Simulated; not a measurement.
The crystal is Ge5H (hydrogen-terminated (111) film, 10 layers).

The cell holds 12 atoms: 10 Ge and 2 H. Cell: a = 4.001 Å, b = 4.001 Å, c = 57.000 Å, α = 90.0°, β = 90.0°, γ = 120.0°. It derives from Ge. Vacuum lies along c.

```
Ge H
1.0
     4.00081    0.00000    0.00000
    -2.00041    3.46480    0.00000
     0.00000    0.00000   57.00000
Ge H
10 2
Cartesian
  0.0000 2.3099 21.5944
  0.0000 0.0000 22.3763
  0.0000 0.0000 24.8209
  2.0004 1.1549 25.6389
  2.0004 1.1549 28.0910
  0.0000 2.3099 28.9090
  0.0000 2.3099 31.3611
  0.0000 0.0000 32.1791
  0.0000 0.0000 34.6237
  2.0004 1.1549 35.4056
  0.0000 2.3099 20.0415
  2.0004 1.1549 36.9585
```

The structure was relaxed with PBEsol (ions only). The runs that relaxed it are not among those shown.

Gaps computed with an electronic-structure code without a self-energy: PBEsol 0.30 eV and PBEsol+SOC 0.20 eV.

Q: Estimate the G0W0@PBEsol gap with 6×6×1 mesh, 1165 empty bands, screening to 75 eV, PAW set soft_1 files.

About 0.85 eV: on its mesh the run moves the gap from 0.30 eV by +0.55 eV. Spin-orbit coupling is not in that value; its −0.10 eV at the PBEsol level would bring it to about 0.76 eV. Bands and cutoff are finite, so the gap is not at the basis limit. The miss can reach some tenths of an eV and take either sign; the mesh is an error of its own. In a film the band edges may be surface states, so its gap need not approach the bulk's. At these cutoffs the gaps of films stand short of the band limit, often by tenths of an eV, while the trend with thickness is less touched. In a film the band edges may be surface states, so its gap need not approach the bulk's. At these cutoffs the gaps of films stand short of the band limit, often by tenths of an eV, while the trend with thickness is less touched. The mesh in the plane is coarse for a sheet; gap and any exciton binding can still move on denser ones. The many-body steps are scalar-relativistic: spin-orbit coupling is not in them.

Wall times of the underlying runs (Ge5H, 12 atoms, k-mesh 6×6×1, cutoff 420 eV), all on 1 × NVIDIA H100 80GB HBM3 (shared by up to 6 runs) with 3 threads of AMD EPYC 7R13 (Zen 3), shared host:

| run | level | empty bands | screening cutoff | frequencies | wall time |
| --- | --- | --- | --- | --- | --- |
| SCF and bands | PBEsol | – | – | – | 15 s |
| G0W0 | PBEsol | 1165 | 75 eV | contour deformation | 3 min |
| SCF and bands | PBEsol, spin-orbit | – | – | – | 14 s |

[Paths, hosts, dates, memory and timing lines, banners, echoed tables and standing remarks are left out of the program output.]

[Logs are printed without paths, hosts, clocks, repeated set-up lines and the standing remarks that a program may print on its own settings, such as how far it seeks lower states.]

[Runs of the session that timed out or met a known fault of the program may be left out.]

[Cells called generated may have been cut or substituted from an entry of the Crystallography Open Database or the Materials Project.]

[Hosts, paths, dates, database ids (printed as entryN), source tags and the programs' standing remarks are cut or masked in the printed files.]
